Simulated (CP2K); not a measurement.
# Inner-shell spectrum of tetramethylammonium

Aim: the absorption lines of gas-phase tetramethylammonium (C K edge), atom by atom, and how they depend on functional, basis and the core-level correction.

Calculated with CP2K 2026.2; linear-response TDDFT with core-valence separation, all-electron GAPW.

### Step 1. The structure

Bond lengths: C1–N2 1.522 Å, N2–C3 1.522 Å, N2–C4 1.522 Å, N2–C5 1.522 Å, C1–H6 1.094 Å, C1–H7 1.094 Å, C1–H8 1.094 Å, C3–H9 1.094 Å, C3–H10 1.094 Å, C3–H11 1.094 Å, C4–H12 1.094 Å, C4–H13 1.094 Å, C4–H14 1.094 Å, C5–H15 1.094 Å. Angles: C1–N2–C3 109.5°, C1–N2–C4 109.5°, C1–N2–C5 109.5°, C3–N2–C4 109.5°, C3–N2–C5 109.5°, C4–N2–C5 109.5°, N2–C1–H6 108.5°, N2–C1–H7 108.5°, N2–C1–H8 108.5°, H6–C1–H7 110.5°, H6–C1–H8 110.5°, H7–C1–H8 110.5°, N2–C3–H9 108.5°, N2–C3–H10 108.5°.

### Step 2. Geometry

The start structure is a rough guess, built from the bonding pattern.

File run.inp:

```
&GLOBAL
  PROJECT mol
  RUN_TYPE GEO_OPT
  PRINT_LEVEL LOW
  PREFERRED_DIAG_LIBRARY SCALAPACK
&END GLOBAL
&MOTION
  &GEO_OPT
    OPTIMIZER BFGS
    MAX_ITER 60
    MAX_FORCE 6.0E-4
    MAX_DR 6.0E-3
    RMS_DR 3.0E-3
  &END GEO_OPT
&END MOTION
&FORCE_EVAL
  &DFT
    BASIS_SET_FILE_NAME BASIS_MOLOPT_UZH
    POTENTIAL_FILE_NAME POTENTIAL_UZH
    CHARGE 1
    &MGRID
      CUTOFF 320
      REL_CUTOFF 40
    &END MGRID
    &POISSON
      PERIODIC NONE
      PSOLVER WAVELET
    &END POISSON
    &SCF
      EPS_SCF 1.0E-6
      MAX_SCF 60
    &END SCF
    &XC
      &XC_FUNCTIONAL PBE
      &END XC_FUNCTIONAL
    &END XC
  &END DFT
  &SUBSYS
    &CELL
      ABC 12 12 12
      PERIODIC NONE
    &END CELL
    &TOPOLOGY
      &CENTER_COORDINATES
      &END CENTER_COORDINATES
    &END TOPOLOGY
    &COORD
      C    -0.260600   -0.645000   -1.353700
      N    -0.000000    0.000000   -0.000000
      C     0.067700    1.511700   -0.162900
      C    -1.127700   -0.357100    0.957600
      C     1.320700   -0.509700    0.558900
      H    -1.212200   -0.267700   -1.739700
      H    -0.306100   -1.729600   -1.217700
      H     0.558400   -0.378100   -2.028100
      H     0.255300    1.957800    0.818200
      H    -0.888300    1.860000   -0.564900
      H     0.882400    1.749600   -0.853300
      H    -2.067700    0.016300    0.540600
      H    -1.161500   -1.445500    1.062600
      H    -0.924100    0.114200    1.923800
      H     1.254000   -1.596100    0.669200
      H     2.118500   -0.244600   -0.141100
      H     1.491400   -0.036400    1.530400
    &END COORD
    &KIND C
      BASIS_SET TZV2P-MOLOPT-PBE-GTH-q4
      POTENTIAL GTH-PBE-q4
    &END KIND
    &KIND N
      BASIS_SET TZV2P-MOLOPT-PBE-GTH-q5
      POTENTIAL GTH-PBE-q5
    &END KIND
    &KIND H
      BASIS_SET TZV2P-MOLOPT-PBE-GTH-q1
      POTENTIAL GTH-PBE-q1
    &END KIND
  &END SUBSYS
&END FORCE_EVAL
```

The run is started by

```
OMP_NUM_THREADS=2 cp2k.psmp -i run.inp -o run.out
```

Numbers of over 12 decimals in the logs are rounded to 6 here.

Output:

```text
 [... set-up and first SCF ...]
    13 DIIS/Diag.  0.12E-05    1.3     0.00000065       -39.6061230993 -2.62E-12
  *** SCF run converged in    13 steps ***
  Electronic density on regular grids:        -32.0000000000        0.0000000000
  Core density on regular grids:               32.9999999976       -0.0000000024
  Total charge density on r-space grids:        0.9999999977
  Total charge density g-space grids:           0.9999999977
  Overlap energy of the core charge distribution:               3.46438e-06
[...]
Total charge density on r-space grids:        0.9999999977
  Total charge density g-space grids:           0.9999999977
  Overlap energy of the core charge distribution:               3.38942e-06
  Self energy of the core charge distribution:                -95.050015
  Core Hamiltonian energy:                                     29.848551
  Hartree energy:                                              39.184771
  Exchange-correlation energy:                                -13.589843
  Total energy:                                               -39.606533
 ENERGY| Total FORCE_EVAL ( QS ) energy [hartree]            -39.606533
```

Run time: 82 s. Hardware: 2 threads of Arm Neoverse V1, shared host; peak memory 1 GiB.

The optimisation converged. Bond lengths (Å): C1–N2 1.507, N2–C3 1.509, N2–C4 1.508, N2–C5 1.509, C–H 1.095.

### Step 3. C K edge, PBEh(45%), aug-cc-pVDZ

One atom of each bonding pattern is excited: C1 (bonded to N and 3 H), counted 4 times.

File run.inp:

```
&GLOBAL
  PROJECT mol
  RUN_TYPE ENERGY
  PRINT_LEVEL LOW
  PREFERRED_DIAG_LIBRARY SCALAPACK
&END GLOBAL
&FORCE_EVAL
  &DFT
    BASIS_SET_FILE_NAME EMSL_BASIS_SETS
    POTENTIAL_FILE_NAME POTENTIAL
    AUTO_BASIS RI_XAS MEDIUM
    CHARGE 1
    &MGRID
      CUTOFF 300
      REL_CUTOFF 50
      NGRIDS 5
    &END MGRID
    &QS
      METHOD GAPW
    &END QS
    &POISSON
      PERIODIC NONE
      PSOLVER WAVELET
    &END POISSON
    &SCF
      SCF_GUESS ATOMIC
      EPS_SCF 1.0E-07
      MAX_SCF 60
    &END SCF
    &XC
      &XC_FUNCTIONAL
        &HYB_GGA_XC_PBEH
          _BETA 0.45
        &END HYB_GGA_XC_PBEH
      &END XC_FUNCTIONAL
      &HF
        FRACTION 0.45
        &MEMORY
          MAX_MEMORY 6000
        &END MEMORY
      &END HF
    &END XC
    &XAS_TDP
      &DONOR_STATES
        DEFINE_EXCITED BY_INDEX
        ATOM_LIST 1
        STATE_TYPES 1s
        N_SEARCH 5
        LOCALIZE
      &END DONOR_STATES
      TAMM_DANCOFF T
      N_EXCITED 30
      GRID C 150 200
      &KERNEL
        RI_REGION 3
        &XC_FUNCTIONAL
          &HYB_GGA_XC_PBEH
            _BETA 0.45
          &END HYB_GGA_XC_PBEH
        &END XC_FUNCTIONAL
        &EXACT_EXCHANGE
          FRACTION 0.45
        &END EXACT_EXCHANGE
      &END KERNEL
    &END XAS_TDP
    &LOCALIZE
    &END LOCALIZE
  &END DFT
  &SUBSYS
    &CELL
      ABC 13 13 13
      PERIODIC NONE
    &END CELL
    &TOPOLOGY
      &CENTER_COORDINATES
      &END CENTER_COORDINATES
    &END TOPOLOGY
    &COORD
      C    -0.259993   -0.639581   -1.342211
      N    -0.002764   -0.002699   -0.000991
      C     0.067412    1.496443   -0.162314
      C    -1.117595   -0.354611    0.950782
      C     1.308201   -0.504272    0.552680
      H    -1.210726   -0.265214   -1.734945
      H    -0.305632   -1.725835   -1.214417
      H     0.557702   -0.374990   -2.020683
      H     0.255875    1.949348    0.816750
      H    -0.885813    1.855057   -0.563940
      H     0.882077    1.741673   -0.851452
      H    -2.062052    0.017251    0.540441
      H    -1.157122   -1.442933    1.061660
      H    -0.917397    0.115839    1.918967
      H     1.251358   -1.591551    0.667383
      H     2.111576   -0.240825   -0.142960
      H     1.484892   -0.033102    1.525249
    &END COORD
    &KIND C
      BASIS_SET aug-cc-pVDZ
      POTENTIAL ALL
    &END KIND
    &KIND N
      BASIS_SET aug-cc-pVDZ
      POTENTIAL ALL
    &END KIND
    &KIND H
      BASIS_SET aug-cc-pVDZ
      POTENTIAL ALL
    &END KIND
  &END SUBSYS
&END FORCE_EVAL
```

Output:

```text
[banner, memory and clock lines left out]
 [... set-up lines ...]
 [... banner ...]
 TOTAL NUMBERS AND MAXIMUM NUMBERS
  Total number of            - Atomic kinds:                                   3
                             - Atoms:                                         17
                             - Shell sets:                                   100
                             - Shells:                                       105
                             - Primitive Cartesian functions:                169
                             - Cartesian basis functions:                    233
                             - Spherical basis functions:                    223
  Maximum angular momentum of the orbital basis functions:                     2
 SCF PARAMETERS         Density guess:                                    ATOMIC
                        max_scf:                                              60
                        max_scf_history:                                       0
                        max_diis:                                              4
                        eps_scf:                                        1.00E-07
                        eps_scf_history:                                0.00E+00
                        eps_diis:                                       1.00E-01
                        eps_eigval:                                     1.00E-05
                        level_shift [a.u.]:                             0.000000
                        Mixing method:                           DIRECT_P_MIXING
                        No outer SCF
 Extrapolation method: initial_guess
 Number of electrons:                                                         42
 Number of occupied orbitals:                                                 21
 Number of molecular orbitals:                                                21
 Number of orbital functions:                                                223
 Number of independent orbital functions:                                    223
 SCF WAVEFUNCTION OPTIMIZATION
  Step     Update method      Time    Convergence         Total energy    Change
     1 P_Mix/Diag. 0.40E+00   26.0     4.90833037      -212.1792290269 -2.12E+02
     2 P_Mix/Diag. 0.40E+00    4.3     2.96026385      -212.6765802535 -4.97E-01
     3 P_Mix/Diag. 0.40E+00    4.3     1.93522846      -213.1003208214 -4.24E-01
     4 P_Mix/Diag. 0.40E+00    4.3     1.25778195      -213.4083553392 -3.08E-01
     5 P_Mix/Diag. 0.40E+00    4.3     0.80586890      -213.6134984068 -2.05E-01
     6 P_Mix/Diag. 0.40E+00    4.3     0.50825013      -213.7441320338 -1.31E-01
     7 P_Mix/Diag. 0.40E+00    4.3     0.31547915      -213.8253149503 -8.12E-02
     8 P_Mix/Diag. 0.40E+00    4.3     0.19265718      -213.8750688384 -4.98E-02
     9 P_Mix/Diag. 0.40E+00    4.3     0.11563355      -213.9053118516 -3.02E-02
    10 P_Mix/Diag. 0.40E+00    4.3     0.06807759      -213.9236045773 -1.83E-02
    11 DIIS/Diag.  0.38E-03    4.3     0.03269543      -213.9346357759 -1.10E-02
    12 DIIS/Diag.  0.12E-04    4.3     0.00047794      -213.9512685393 -1.66E-02
    13 DIIS/Diag.  0.51E-05    4.3     0.00014179      -213.9512685396 -3.23E-10
    14 DIIS/Diag.  0.84E-06    4.3     0.00004131      -213.9512685397 -8.84E-11
    15 DIIS/Diag.  0.26E-06    4.3     0.00000141      -213.9512685397 -2.44E-12
    16 DIIS/Diag.  0.64E-07    4.3     0.00000051      -213.9512685397 -4.83E-13
    17 DIIS/Diag.  0.50E-07    4.3     0.00000007      -213.9512685397  1.99E-13
  *** SCF run converged in    17 steps ***
  Electronic density on regular grids:        -32.5767911152        9.4232088848
  Core density on regular grids:               43.0000000000       -0.0000000000
  Hard and soft densities (Lebedev):         -233.6540603249     -224.2308511983
  Total Rho_soft + Rho1_hard - Rho1_soft      -42.0000002418
  Total charge density (r-space):               0.9999997582
  Total Rho_soft + Rho0_soft (g-space):         0.9999996809
  Overlap energy of the core charge distribution:               9.30828e-06
  Self energy of the core charge distribution:               -181.176251
  Core Hamiltonian energy:                                    -30.957341
  Hartree energy:                                              70.876652
  Exchange-correlation energy:                                 -8.236070
  Hartree-Fock Exchange energy:                               -14.102905
  GAPW| Exc from hard and soft atomic rho1:                   -10.256475
  GAPW| local Eh = 1 center integrals:                        -40.098889
  Total energy:                                              -213.951269
  !===========================================================================!
  !                              XAS TDP                                      !
  !    Starting TDDFPT driven X-rays absorption spectroscopy calculations     !
  !===========================================================================!
  # Create and initialize the XAS_TDP environment
 LOCALIZE| The spread relative to a set of orbitals is computed
 LOCALIZE| Orbitals to be localized: Those with index between          1 and        5
 LOCALIZE| Spread defined by the Berry phase operator
 LOCALIZE| Optimal unitary transformation generated by Jacobi algorithm
  XAS_TDP| Reference calculation: Restricted Closed-Shell Kohn-Sham
  XAS_TDP| Tamm-Dancoff Approximation (TDA): On
  XAS_TDP| Transition Dipole Representation: VELOCITY
  XAS_TDP| EPS_PGF_XAS: 1.0E-05 (= EPS_PGF_ORB)
  XAS_TDP| EPS_FILTER: 1.0E-10
  XAS_TDP| Radial Grid(s) Info: Kind,  na,  nr
                                   C, 150, 200
  XAS_TDP| RI Region's Radius:  3.00 Ang
  XAS_TDP| XC Kernel Functional(s) used for the kernel:
 [... set-up lines ...]
  XAS_TDP| Exact Exchange Kernel: Yes
  EXACT_EXCHANGE| Scale: 0.450
  EXACT_EXCHANGE| Potential : Coulomb
  EXACT_EXCHANGE| EPS_SCREENING: 1.0E-08
  XAS_TDP| Overlap matrix occupation:  1.00
  # Localizing core orbitals for better identification
    Spread Functional     sum_in -w_i ln(|z_in|^2)    sum_in w_i(1-|z_in|^2)
                          sum_in w_i(1-|z_in|^2)/n
    Initial Spread (Berry) :                 4.2373547275        4.1573890789
                                             0.8314778158
    Localization by iterative Jacobi rotation
    Localization  for spin   1 converged in      3 iterations
    Spread Functional     sum_in -w_i ln(|z_in|^2)    sum_in w_i(1-|z_in|^2)
                          sum_in w_i(1-|z_in|^2)/n
    Total Spread (Berry) :                   0.4645716885        0.4640947766
                                             0.0928189553
  # Diagonalize localized MOs wrt the KS matrix in the subspace of each excited
    atom for better donor state identification.
  # Assign the relevant subset of the    5  lowest energy MOs to excited atoms
                    Associated    Associated        Distance to   MO spread (Ang^2)
  Spin  MO index    atom index     atom kind    MO center (Ang)   -w_i ln(|z_ij|^2)
     1         5             1             C          8.133E-05           2.756E-02
  # Integrating the xc kernel on the atomic grids ...
      Excited atom, natoms in RI_REGION:
                 1                   14
  # Computing the RI 3-center Coulomb integrals ...
  # Computing the RI 3-center Exchange integrals for batch    1(/   1) of 1 atoms of kind: C
  # Start of calculations for donor state of type 1s for atom   1 of kind C
    The following localized MO(s) have been associated with the donor state(s)
    based on the overlap with the components of a minimal STO basis:
                                             Spin   MO index     overlap(sum)
                                                1          5          0.99482
    The next best overlap for spin 1 is 0.00000 for MO with index    1
    Mulliken population analysis retricted to the associated MO(s) yields:
                                                  Spin  MO index     charge
                                                     1         5      0.995
    Calculations done:
    First singlet XAS excitation energy (eV):                284.640309
  !===========================================================================!
  !     End of TDDFPT driven X-rays absorption spectroscopy calculations      !
  !===========================================================================!
 ENERGY| Total FORCE_EVAL ( QS ) energy [hartree]           -213.951269
```

Elapsed: 1.7 min, on 2 threads; peak memory 2.5 GiB; 3.2 min of CPU time.

223 basis functions. The leading line of an atom is its first one with 35 % of the strongest within 2.5 eV of its lowest line over the strength cut. The first lines with a strength over 0.0015, states within 0.01 eV together:

| atom | energy (eV) | states | strength, one atom |
| --- | --- | --- | --- |
| C1 (bonded to N and 3 H), 4 alike | 284.64 | 1 | 0.0451 |
|  | 286.07 | 1 | 0.0020 |
|  | 286.39 | 2 | 0.0663 |
|  | 287.46 | 1 | 0.0075 |
|  | 288.55 | 3 | 0.0123 |
|  | 289.46 | 2 | 0.0065 |
|  | 289.56 | 1 | 0.0074 |

On this uncorrected scale the thresholds (GW2X ionisation energy less its shift, from the run below) lie at C1 292.0 eV; lines above them are discretised continuum.

Broadened with Gaussians of full width 0.5 eV, alike atoms added (oscillator strength per eV; rows of zeros left out):

```
E (eV)    sum
284.00  0.004
284.25  0.063
284.50  0.272
284.75  0.295
285.00  0.081
285.25  0.006
285.50  0.001
285.75  0.010
286.00  0.105
286.25  0.407
286.50  0.439
286.75  0.122
287.00  0.014
287.25  0.036
287.50  0.060
287.75  0.028
288.00  0.008
288.25  0.035
288.50  0.090
288.75  0.060
289.00  0.017
289.25  0.049
289.50  0.103
289.75  0.079
290.00  0.081
290.25  0.079
290.50  0.034
290.75  0.028
291.00  0.049
291.25  0.037
```

### Step 4. GW2X correction, C K edge

Changed: GW2X switched on. The orbitals of the earlier run with this functional and basis are copied in, so most of the SCF is skipped.

run.inp: that of step 3 with these lines changed.

```diff
@@ -25,3 +25,3 @@
     &SCF
-      SCF_GUESS ATOMIC
+      SCF_GUESS RESTART
       EPS_SCF 1.0E-07
@@ -64,2 +64,4 @@
       &END KERNEL
+      &GW2X
+      &END GW2X
     &END XAS_TDP
```

Output:

```text
 [... SCF ...]
 Total energy:                                              -213.951269
 [...]
  # Start of calculations for donor state of type 1s for atom   1 of kind C
    The following localized MO(s) have been associated with the donor state(s)
    based on the overlap with the components of a minimal STO basis:
                                             Spin   MO index     overlap(sum)
                                                1          5          0.99482
    The next best overlap for spin 1 is 0.00000 for MO with index    1
    Mulliken population analysis retricted to the associated MO(s) yields:
                                                  Spin  MO index     charge
                                                     1         5      0.995
    - GW2X correction for donor MO with spin  1 and MO index    5:
                             iteration                convergence (eV)
                                     1                       11.370589
                                     2                        1.238319
                                     3                        0.007372
      Final GW2X shift for this donor MO (eV):   6.474923
    Calculations done:
    First singlet XAS excitation energy (eV):                291.115232
    Ionization potentials for XPS (GW2X):                    298.429610
  !===========================================================================!
  !     End of TDDFPT driven X-rays absorption spectroscopy calculations      !
  !===========================================================================!
 ENERGY| Total FORCE_EVAL ( QS ) energy [hartree]           -212.695607
```

It took 36 s on 2 threads; peak memory 2.6 GiB.

The closing ENERGY line (-212.696 Ha) differs from the SCF total energy (-213.951 Ha); it is printed after the GW2X step and isn't used here.

Against PBEh(45%) in aug-cc-pVDZ, the leading line moves by +6.48 eV, to 291.12 eV.

```csv
atom,GW2X shift (eV),core ionisation energy (eV),leading line (eV),term value (eV)
C1,6.47,298.43,291.12,7.31
```

(Part 1 of 2 ends here.)

[Banner, clock and machine lines of the logs are left out without a mark of their own.]

[Logs are printed without paths, hosts, clocks, repeated set-up lines and the standing remarks that a program may print on its own settings, such as how far it seeks lower states.]

[Hosts, paths, dates, database ids (printed as entryN), source tags and the programs' standing remarks are cut or masked in the printed files.]
